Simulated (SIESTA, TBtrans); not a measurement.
# Green-function transport: 1,9-nonanedithiolate between adatoms on two Au(111) faces, 3 x 3 cell, part 2 of 2

A study of how the conductance of 1,9-nonanedithiolate between adatoms on two Au(111) faces, 3 x 3 cell changes with the level of theory. The current runs along the third cell vector; the first and last atoms are layers of the leads.

SIESTA 5.4.2 and TBtrans 5.4.2; PBE, numerical atomic orbitals (DZP), PseudoDojo norm-conserving files converted to PSML; other levels are named step by step (the session's first sound run).

So far. Step 2 (One principal layer of the lead): SIESTA lists orbital radii in bohr. The longest on the lead's atoms, 6.13 bohr, is 3.24 Å, so two such orbitals overlap up to 6.49 Å; the nearest atoms of layers two apart are 9.78 Å apart. The projectors of the pseudopotentials let the Hamiltonian reach a little farther than the overlap. Step 3 (The junction at zero bias, case PBE, DZP): This run is periodic; the leads' self-energies come in only at the next step.

## Step 4: Transmission at zero bias, case PBE, DZP

This step: PBE, numerical atomic orbitals (DZP), PseudoDojo norm-conserving files converted to PSML; Hamiltonian of the periodic cell between leads' self-energies (TBtrans 5.4.2).

T(E) comes from the Green function of the saved Hamiltonian with both leads attached, energy by energy.

TBT.fdf reads:

```
TS.Voltage 0 eV
TBT.HS DEV.TSHS
%block TBT.k
  4 0 0 0.0
  0 4 0 0.0
  0 0 1 0.0
%endblock TBT.k
%block TBT.Contour.line
  from -1.02 eV to 1.02 eV
  delta 0.04 eV
  method mid-rule
%endblock TBT.Contour.line
TBT.T.Bulk true
TBT.DOS.Gf true
TBT.T.Eig 3
TBT.Elecs.Eta 0.0001 eV
%include DEV.fdf
```

The run is started by

```
$ OMP_NUM_THREADS=1 mpirun -n 4 tbtrans TBT.fdf > dzp.tbt0.out
```

Output:

```text
[set-up: chosen lines alone; mixer, timer, moment and ruler lines and repeats of a warning are left out throughout]
                           *  WELCOME TO TBtrans  *
reinit: Reading from file TBT.fdf
reinit: System Label: DEV
tbt: Number of transport k-points = 10
tbt: Electronic temperature (reference)             =  300.0000 K
tbt: No applied bias
tbt:           >> Electrodes <<
tbt: >> Left
tbt:   Chemical shift                               =    0.000000 eV
tbt:   Electronic temperature                       =  300.000000 K
tbt:   Electrode self-energy imaginary Eta          =  0.1000E-03 eV
tbt: >> Right
tbt:   Chemical shift                               =    0.000000 eV
tbt:   Electronic temperature                       =  300.000000 K
tbt:   Electrode self-energy imaginary Eta          =  0.1000E-03 eV
ts:              >> TBtrans contour <<
 Left principal cell is perfect!
 Right principal cell is perfect!
Region (49): [A]-device
  [ 28 -- 76 ]
  [ 1 -- 27 ]
  [ 28 -- 35 ]
  [ 77 -- 103 ]
  [ 59 -- 76 ]
Region (5): [TRI] device region
tbt: [memory] sum of electrode and sparse: 53.401 MB
tbt: Estimated file size of DEV.TBT.nc: 3.215 MB
[...]
Currents (ensure entire Fermi function window):
Left -> Right, V [V] / I [A]:  0.00000     V /  0.00000     A
Left -> Right, V [V] / P [W]:  0.00000     V /  0.00000     W
```

Elapsed: 29 min, on 4 MPI ranks of Arm Neoverse V1, shared host; peak memory 0.65 GiB.

This step gave:

```
transmission at the Fermi level : 5.24e-5
open channels of the lead       : 7.685
conductance                     : 5.49e-5 G₀
thermopower                     : 31.45 μV/K
```

One spin. Transmission against energy, zero at the Fermi level:

```tsv
energy (eV)	transmission
-1.000	3.4e-4
-0.920	4.0e-4
-0.880	4.2e-4
-0.840	4.2e-4
-0.800	4.2e-4
-0.720	3.7e-4
-0.640	3.0e-4
-0.600	2.6e-4
-0.520	1.9e-4
-0.440	1.4e-4
-0.360	1.2e-4
-0.320	1.2e-4
-0.240	1.1e-4
-0.160	9.7e-5
-0.120	9.8e-5
-0.040	6.3e-5
0.000	5.2e-5
0.040	4.5e-5
0.120	3.6e-5
0.160	3.3e-5
0.240	2.6e-5
0.320	3.8e-5
0.360	5.9e-5
0.400	7.5e-5
0.440	5.2e-5
0.520	2.2e-5
0.600	1.6e-5
0.640	1.4e-5
0.720	1.3e-5
0.800	1.2e-5
0.880	1.1e-5
0.920	1.1e-5
1.000	1.0e-5
```

At the mean Fermi level; k in fractions of b1, b2. Transmission by k:

```tsv
k1	k2	weight	t
-0.25	-9.19e-18	0.125	5.19e-5
0	0	0.0625	1.55e-4
0.5	1.84e-17	0.0625	4.16e-5
-0.25	0.25	0.125	4.47e-5
0	0.25	0.125	4.94e-5
0.25	0.25	0.125	5.02e-5
0.5	0.25	0.125	4.12e-5
-0.25	0.5	0.125	4.31e-5
0	0.5	0.0625	4.41e-5
0.5	0.5	0.0625	3.66e-5
```

One spin. Open channels of the lead against energy, zero at the Fermi level:

energy (eV), open channels of the lead and a bar from the least value:
```
   -1.000       5.69 
   -0.920       5.69 
   -0.800       5.69 
   -0.720       5.69 
   -0.600       5.81 ##
   -0.520       5.81 ##
   -0.440       6.56 #############
   -0.320       7.68 ##############################
   -0.240       7.68 ##############################
   -0.160       7.68 ##############################
   -0.040       7.68 ##############################
    0.000       7.68 ##############################
    0.040       7.68 ##############################
    0.160       7.68 ##############################
    0.240       7.31 ########################
    0.320       7.31 ########################
    0.440       7.31 ########################
    0.520       7.31 ########################
    0.600       7.31 ########################
    0.720       7.31 ########################
    0.800       7.31 ########################
    0.920       7.31 ########################
    1.000       7.31 ########################
```

Table of eigenchannel transmission by energy, zero at the Fermi level:

```tsv
energy (eV)	channel 1	channel 2
-1.000	3.4e-4	2.0e-6
-0.920	4.0e-4	2.0e-6
-0.800	4.2e-4	2.2e-6
-0.720	3.7e-4	2.5e-6
-0.600	2.5e-4	3.4e-6
-0.520	1.8e-4	4.9e-6
-0.440	1.3e-4	8.4e-6
-0.320	8.9e-5	3.1e-5
-0.240	7.9e-5	3.5e-5
-0.160	8.3e-5	1.3e-5
-0.040	5.9e-5	4.0e-6
0.000	4.9e-5	3.0e-6
0.040	4.3e-5	2.3e-6
0.160	3.2e-5	1.3e-6
0.240	2.5e-5	9.4e-7
0.320	3.7e-5	5.6e-7
0.440	5.1e-5	3.4e-7
0.520	2.2e-5	2.9e-7
0.600	1.6e-5	2.6e-7
0.720	1.3e-5	2.3e-7
0.800	1.1e-5	2.1e-7
0.920	1.0e-5	2.0e-7
1.000	9.9e-6	2.0e-7
```

The conductance is 5.5e-5 G0. The largest eigenchannels at the Fermi level pass 4.9e-5 and 3.0e-6 (means over the transverse mesh). The thermopower is positive, since T(E) falls through the Fermi level. By hand: With G0 = 2e²/h = 77.48 µS, G = 5.5e-5 × 77.48 µS = 0.00426 µS, a resistance of 235 MΩ a cell. Mott's formula S = −(π²k²T/3e) d ln T/dE has the factor 7.33 µV/K × eV at 300 K; T(−0.05 eV) = 6.75e-5 and T(+0.05 eV) = 4.41e-5 give a slope of -4.26 per eV and S ≈ 31.2 µV/K, against 31.5 from the full integral.

## Step 5: Self-consistent junction, 0 V, case basis SZP

This step: PBE, numerical atomic orbitals (SZP), PseudoDojo norm-conserving files converted to PSML; periodic run of the junction (SIESTA 5.4.2).

Changed here: basis SZP. A smaller basis is cheaper as a rule and a larger one more complete; the conductance shows what that is worth. The electrode was run again at this level first.

DEV.fdf reads:

```
SystemLabel DEV
NumberOfAtoms 103
NumberOfSpecies 4
%block ChemicalSpeciesLabel
  1 79 Au
  2 16 S
  3 1 H
  4 6 C
%endblock ChemicalSpeciesLabel
LatticeConstant 1.0 Ang
%block LatticeVectors
  8.845906 0.000000 0.000000
  4.422953 7.660779 0.000000
  0.000000 0.000000 35.326081
%endblock LatticeVectors
AtomicCoordinatesFormat Ang
%block AtomicCoordinatesAndAtomicSpecies
  0.000000 0.000000 1.203775 1
  1.474318 2.553593 1.203775 1
  2.948635 5.107186 1.203775 1
  2.948635 0.000000 1.203775 1
  4.422953 2.553593 1.203775 1
  5.897271 5.107186 1.203775 1
  5.897271 0.000000 1.203775 1
  7.371588 2.553593 1.203775 1
  8.845906 5.107186 1.203775 1
  1.474318 0.851198 3.611326 1
  2.948635 3.404791 3.611326 1
  4.422953 5.958384 3.611326 1
  4.422953 0.851198 3.611326 1
  5.897271 3.404791 3.611326 1
  7.371588 5.958384 3.611326 1
  7.371588 0.851198 3.611326 1
  8.845906 3.404791 3.611326 1
  10.320223 5.958384 3.611326 1
  2.948635 1.702395 6.018877 1
  4.422953 4.255988 6.018877 1
  5.897271 6.809581 6.018877 1
  5.897271 1.702395 6.018877 1
  7.371588 4.255988 6.018877 1
  8.845906 6.809581 6.018877 1
  8.845906 1.702395 6.018877 1
  10.320223 4.255988 6.018877 1
  11.794541 6.809581 6.018877 1
  4.422953 2.553593 8.185672 1
  5.537514 4.496904 8.895301 2
  7.609080 5.334355 9.761271 3
[... 67 atom lines left out ...]
  5.897271 1.702395 34.122305 1
  7.371588 4.255988 34.122305 1
  8.845906 6.809581 34.122305 1
  8.845906 1.702395 34.122305 1
  10.320223 4.255988 34.122305 1
  11.794541 6.809581 34.122305 1
%endblock AtomicCoordinatesAndAtomicSpecies
XC.Functional GGA
XC.Authors PBE
PAO.BasisSize SZP
PAO.EnergyShift 0.01 Ry
PAO.SplitNorm 0.15
Mesh.Cutoff 300 Ry
ElectronicTemperature 300 K
Spin non-polarized
MaxSCFIterations 200
SCF.MustConverge true
SCF.DM.Tolerance 0.0001
SCF.H.Tolerance 0.001 eV
SCF.Mixer.Method Pulay
SCF.Mixer.Weight 0.05
SCF.Mixer.History 10
WriteMullikenPop 1
%block kgrid.MonkhorstPack
  4 0 0 0.0
  0 4 0 0.0
  0 0 2 0.0
%endblock kgrid.MonkhorstPack
%block TS.Elecs
  Left
  Right
%endblock TS.Elecs
%block TS.Elec.Left
  HS ELEC.TSHS
  chemical-potential Left
  semi-inf-direction -A3
  electrode-position 1
  bulk false
  Eta 0.0001 eV
  Out-of-core true
  tbt.Out-of-core false
%endblock TS.Elec.Left
%block TS.Elec.Right
  HS ELEC.TSHS
  chemical-potential Right
  semi-inf-direction +A3
  electrode-position end -1
  bulk false
  Eta 0.0001 eV
  Out-of-core true
  tbt.Out-of-core false
%endblock TS.Elec.Right
%block TS.ChemPots
  Left
  Right
%endblock TS.ChemPots
%block TS.ChemPot.Left
  mu V/2
  contour.eq
    begin
      C-Left
      T-Left
    end
%endblock TS.ChemPot.Left
%block TS.Contour.C-Left
  part circle
  from -130.0 eV + V/2 to -10 kT + V/2
  points 40
  method g-legendre
%endblock TS.Contour.C-Left
%block TS.Contour.T-Left
  part tail
  from prev to inf
  points 10
  method g-fermi
%endblock TS.Contour.T-Left
%block TS.ChemPot.Right
  mu -V/2
  contour.eq
    begin
      C-Right
      T-Right
    end
%endblock TS.ChemPot.Right
%block TS.Contour.C-Right
  part circle
  from -130.0 eV - V/2 to -10 kT - V/2
  points 40
  method g-legendre
%endblock TS.Contour.C-Right
%block TS.Contour.T-Right
  part tail
  from prev to inf
  points 10
  method g-fermi
%endblock TS.Contour.T-Right
TS.Elecs.Neglect.Principal true
TS.Contours.Eq.Pole 2.5 eV
%block TS.Contours.nEq
  neq
%endblock TS.Contours.nEq
%block TS.Contour.nEq.neq
  part line
  from -|V|/2 - 5 kT to |V|/2 + 5 kT
  delta 0.02 eV
  method mid-rule
%endblock TS.Contour.nEq.neq
SaveElectrostaticPotential true
DM.UseSaveDM true
SolutionMethod diagon
TS.HS.Save true
```

The run is started by

```
$ OMP_NUM_THREADS=1 mpirun -n 4 siesta DEV.fdf > szp.scf0.out
```

Output:

```text
[...]
initatomlists: Number of atoms, orbitals, and projectors:    103  1133  2048
siesta: k-grid: Number of k-points = 23
Attempting to read DM from file... Failed...
InitMesh: MESH = 80 x 80 x 384 = 2457600
[...]
iscf     Eharris(eV)        E_KS(eV)     FreeEng(eV)     dDmax    Ef(eV) dHmax(eV)
[...]
scf:   26  -300627.055097  -300627.055093  -300627.123732  0.000087 -2.793632  0.004448
   scf:   27  -300627.055090  -300627.055092  -300627.123736  0.000086 -2.793632  0.002012
   scf:   28  -300627.055092  -300627.055092  -300627.123738  0.000068 -2.793524  0.001268
   scf:   29  -300627.055090  -300627.055091  -300627.123739  0.000037 -2.793452  0.000643
[...]
SCF Convergence by DM+H criterion
max |DM_out - DM_in|         :     0.0000373938
max |H_out - H_in|      (eV) :     0.0006426337
SCF cycle converged after 29 iterations
siesta:         Total = -300627.055091
siesta:         Fermi =      -2.793452
dhscf: Vacuum level (max, mean) =    1.784672    1.334518 eV
Job completed
```

It took 21 min on 4 MPI ranks; peak memory 1.5 GiB.

This step gave:

| Quantity | Value |
| --- | --- |
| free energy | -300627.1237 eV |
| Fermi energy | -2.793 eV |
| orbitals | 1133 |

The largest force on an atom between the electrode layers is 2.3 eV/Å, so this geometry lies well off its minimum at this level.

## Step 6: Transmission at zero bias, case basis SZP

This step: PBE, numerical atomic orbitals (SZP), PseudoDojo norm-conserving files converted to PSML; Hamiltonian of the periodic cell between leads' self-energies (TBtrans 5.4.2).

TBT.fdf is that of step 4.

The run is started by

```
$ OMP_NUM_THREADS=1 mpirun -n 4 tbtrans TBT.fdf > szp.tbt0.out
```

Output:

```text
[set-up: chosen lines alone; mixer, timer, moment and ruler lines and repeats of a warning are left out throughout]
                           *  WELCOME TO TBtrans  *
reinit: Reading from file TBT.fdf
reinit: System Label: DEV
tbt: Number of transport k-points = 10
tbt: Electronic temperature (reference)             =  300.0000 K
tbt: No applied bias
tbt:           >> Electrodes <<
tbt: >> Left
tbt:   Chemical shift                               =    0.000000 eV
tbt:   Electronic temperature                       =  300.000000 K
[...]
tbt:   Electronic temperature                       =  300.000000 K
tbt:   Electrode self-energy imaginary Eta          =  0.1000E-03 eV
ts:              >> TBtrans contour <<
 Left principal cell is perfect!
 Right principal cell is perfect!
Region (49): [A]-device
  [ 28 -- 76 ]
  [ 1 -- 27 ]
  [ 28 -- 35 ]
  [ 77 -- 103 ]
  [ 59 -- 76 ]
Region (5): [TRI] device region
tbt: [memory] sum of electrode and sparse: 28.865 MB
tbt: Estimated file size of DEV.TBT.nc: 2.228 MB
[...]
Currents (ensure entire Fermi function window):
Left -> Right, V [V] / I [A]:  0.00000     V /  0.00000     A
Left -> Right, V [V] / P [W]:  0.00000     V /  0.00000     W
```

The job ended after 9.8 min (4 MPI ranks; peak memory 0.4 GiB).

This step gave:

| Quantity | Value |
| --- | --- |
| transmission at the Fermi level | 2.79e-5 |
| conductance | 2.91e-5 G₀ |
| thermopower | 29.80 μV/K |

One spin. The transmission by energy, zero at the Fermi level:

```tsv
energy (eV)	transmission
-1.000	2.1e-4
-0.960	2.4e-4
-0.880	2.5e-4
-0.840	2.4e-4
-0.800	2.2e-4
-0.720	1.7e-4
-0.680	1.5e-4
-0.640	1.2e-4
-0.560	9.1e-5
-0.520	7.8e-5
-0.440	6.1e-5
-0.400	5.7e-5
-0.360	5.7e-5
-0.280	5.7e-5
-0.240	4.9e-5
-0.200	4.4e-5
-0.120	4.8e-5
-0.080	4.2e-5
-0.040	3.4e-5
0.000	2.8e-5
0.040	2.4e-5
0.080	2.2e-5
0.120	1.9e-5
0.200	1.7e-5
0.240	2.0e-5
0.280	2.5e-5
0.360	4.6e-5
0.400	4.0e-5
0.440	2.6e-5
0.520	1.4e-5
0.560	1.2e-5
0.640	9.7e-6
0.680	9.2e-6
0.720	8.8e-6
0.800	8.3e-6
0.840	8.2e-6
0.880	8.1e-6
0.960	8.0e-6
1.000	8.0e-6
```

The conductance is 2.9e-5 G0, 0.53 times that of the case PBE, DZP. The largest eigenchannels at the Fermi level pass 2.7e-5 and 1.3e-6 (means over the transverse mesh). The thermopower is positive, since T(E) falls through the Fermi level.

## Step 7: The ladder of levels

This step: transmission of one junction over levels of basis, functional and code, with cost (SIESTA post-processed).

The levels are set side by side. They share one geometry, unless a row names other leads, so they differ by the settings that each row names.

Times from shared hosts. Ladder, by row:

```tsv
level	program	T at E_F, sum over listed spins	conductance (G0)	r.m.s. of T(E) from the first row	core-minutes, all zero-bias steps
PBE, DZP	TBtrans	5.24e-5	5.49e-5	0	340.6
basis SZP	TBtrans	2.79e-5	2.91e-5	8.92e-5	126.9
```

1e-10 stands for smaller values and for energies where a level's lead has no channel. The transmission by energy, zero at the Fermi level:

```tsv
energy (eV)	PBE, DZP	basis SZP
-1.000	3.4e-4	2.1e-4
-0.920	4.0e-4	2.5e-4
-0.840	4.2e-4	2.4e-4
-0.800	4.2e-4	2.2e-4
-0.720	3.7e-4	1.7e-4
-0.600	2.6e-4	1.1e-4
-0.520	1.9e-4	7.8e-5
-0.440	1.4e-4	6.1e-5
-0.320	1.2e-4	6.0e-5
-0.240	1.1e-4	4.9e-5
-0.160	9.7e-5	4.5e-5
-0.040	6.3e-5	3.4e-5
0.000	5.2e-5	2.8e-5
0.040	4.5e-5	2.4e-5
0.160	3.3e-5	1.7e-5
0.240	2.6e-5	2.0e-5
0.320	3.8e-5	3.5e-5
0.400	7.5e-5	4.0e-5
0.440	5.2e-5	2.6e-5
0.520	2.2e-5	1.4e-5
0.600	1.6e-5	1.0e-5
0.720	1.3e-5	8.8e-6
0.800	1.2e-5	8.3e-6
0.920	1.1e-5	8.0e-6
1.000	1.0e-5	8.0e-6
```

## Step 8: What came out

```yaml
conductance_pbe_dzp: 5.5e-5 G₀
conductance_basis_szp: 2.9e-5 G₀
```

In words: The conductance is 5.5e-5 G0 by PBE, DZP and spans 2.9e-5 (basis SZP) to 5.5e-5 G0 (PBE, DZP) over the 2 levels of the ladder counted here; side tests aren't counted. So the choice matters moderately. Among rungs that give a conductance the cost spans 127 to 341 core-minutes on shared hosts, where costs within about 30 % count as alike and the number of cycles enters too; no other level comes within 10 % of the conductance by PBE, DZP. The geometry stands as built, unrelaxed; at zero bias the first case bears forces up to 0.97 eV/Å on atoms away from the electrode layers. Semilocal functionals misplace molecular levels, as a rule towards the Fermi level. The lower face lies in the electrode layer itself, so the junction's own Hamiltonian is kept there and the leads enter by their self-energies alone. The chain is not all-trans: it holds at least one gauche torsion along the backbone. The transverse mesh and the energy step were not refined, so the conductance is not shown to be converged. Spin-orbit coupling is left out. Of the session's 7 records, 1 is not shown: repeated electrode runs and relaxations, cycles of the same form as earlier ones, some side tests of settings, or summaries that rest on unsound runs.

[Logs are printed without paths, hosts, clocks, repeated set-up lines and the standing remarks that a program may print on its own settings, such as how far it seeks lower states.]

[Hosts, paths, dates, database ids (printed as entryN), source tags and the programs' standing remarks are cut or masked in the printed files.]

[The hand estimate by Mott's formula is printed only where it lies within 25 % of the full integral.]
